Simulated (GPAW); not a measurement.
Consider rock-salt (TiN)1-x(TiC)x, x = 0.5.

```xyz
16
Lattice="0.0000 4.2840 4.2840 4.2840 0.0000 4.2840 4.2840 4.2840 0.0000" Properties=species:S:1:pos:R:3 pbc="T T T"
Ti    0.0098    4.2831    4.2803
C     2.1474    4.2860    4.2828
Ti    2.1522    6.4249    4.2882
C     4.2885    6.4272    4.2824
Ti    2.1498    4.2887    6.4193
C     4.2883    4.2846    6.4255
Ti    4.2860    6.4214    6.4211
N     6.4311    6.4274    6.4254
Ti    0.0071    2.1489    2.1441
C     2.1467    2.1430    2.1412
Ti    2.1437    4.2808    2.1460
N     4.2890    4.2853    2.1416
Ti    2.1410    2.1465    4.2770
N     4.2893    2.1440    4.2830
Ti    4.2845    4.2894    4.2862
N     6.4311    4.2852    4.2825
```

Absorber: atom 1, with 3 C at 2.14 Å and 3 N at 2.14 Å (octahedral). Method: GPAW, LDA, excited-electron core hole (neutral cell), 16-atom cell with 6.1 Å between holes, 6×6×6 k points, dipole transitions, Gaussian full width 0.94 eV up to 4 eV, rising linearly to 3.5 eV at 25 eV.

**Question.** Where do the maxima of the Ti K edge fall?

Main maxima up to 29 eV above the zero (height): 4.7 eV (0.56) and 17.2 eV (2.43). A K edge sees empty p states. The first eV above the zero hold little dipole weight, as the lowest empty bands are of d character; the main edge, of 4p character, rises through 0.6 near 9 eV above the zero. The total-energy difference is 4970.32 eV. One term is added: -22.68 eV, since the hole is spin-paired here and a spin-polarised one costs that much less in the free atom (computed apart). The photon energy is then 4947.64 eV. The tabulated edge of the element is 4966 eV. The functional leaves an error in such absolute values: in the free atom LDA prices this hole 13.2 eV below PBE (computed apart), and PBE is itself good to a few eV.

The Ti K spectrum (energy from the lowest empty level; intensity scaled to a mean of 1 over the first 20 eV):

| E (eV) | intensity |
| --- | --- |
| -2.0 | 0.00 |
| -1.4 | 0.00 |
| -0.8 | 0.00 |
| -0.2 | 0.02 |
| 0.4 | 0.05 |
| 1.0 | 0.06 |
| 1.6 | 0.10 |
| 2.2 | 0.18 |
| 2.8 | 0.26 |
| 3.4 | 0.22 |
| 4.0 | 0.35 |
| 4.6 | 0.55 |
| 5.2 | 0.53 |
| 5.8 | 0.38 |
| 6.4 | 0.16 |
| 7.0 | 0.12 |
| 7.6 | 0.25 |
| 8.2 | 0.45 |
| 8.8 | 0.65 |
| 9.4 | 0.78 |
| 10.0 | 0.83 |
| 10.6 | 0.86 |
| 11.2 | 0.93 |
| 11.8 | 1.07 |
| 12.4 | 1.31 |
| 13.0 | 1.58 |
| 13.6 | 1.72 |
| 14.2 | 1.73 |
| 14.8 | 1.75 |
| 15.4 | 1.86 |
| 16.0 | 2.08 |
| 16.6 | 2.31 |
| 17.2 | 2.43 |
| 17.8 | 2.33 |
| 18.4 | 2.04 |
| 19.0 | 1.69 |
| 19.6 | 1.41 |
| 20.2 | 1.23 |
| 20.8 | 1.12 |
| 21.4 | 1.04 |
| 22.0 | 0.96 |
| 22.6 | 0.89 |
| 23.2 | 0.84 |
| 23.8 | 0.80 |
| 24.4 | 0.79 |
| 25.0 | 0.80 |
| 25.6 | 0.84 |
| 26.2 | 0.93 |
| 26.8 | 1.05 |
| 27.4 | 1.19 |
| 28.0 | 1.30 |
| 28.6 | 1.37 |
| 29.2 | 1.39 |
| 29.8 | 1.37 |

Quadrupole 1s→3d transitions, which feed the pre-edge, are not in the dipole spectrum. The holes are only 6.1 Å apart, so the shape is probably not converged with cell size; no larger cell was run here.

What the underlying runs cost (GPAW, LDA, Ti2CN, 16 atoms, k-mesh 5×5×5, cutoff 500 eV), all on 4 MPI ranks of Arm Neoverse V1, shared host:

| run | spectrum's k-mesh | empty bands | core hole | wall time |
| --- | --- | --- | --- | --- |
| SCF | – | – | – | 5.5 min |
| core-level spectrum | 6×6×6 | 122 | XCH | 13 min |

[Banner, clock and machine lines of the logs are left out without a mark of their own.]

[Logs are printed without paths, hosts, clocks, repeated set-up lines and the standing remarks that a program may print on its own settings, such as how far it seeks lower states.]

[Hosts, paths, dates, database ids (printed as entryN), source tags and the programs' standing remarks are cut or masked in the printed files.]

[Lists of maxima count a maximum above −3 eV only where it reaches 4 % of the highest in the window and stands out from its surroundings by 2 % of it (1.5 % where it reaches 55 %); shoulders and weaker maxima are passed over, and of the rest the first, up to two pre-edge ones and the few strongest are named.]
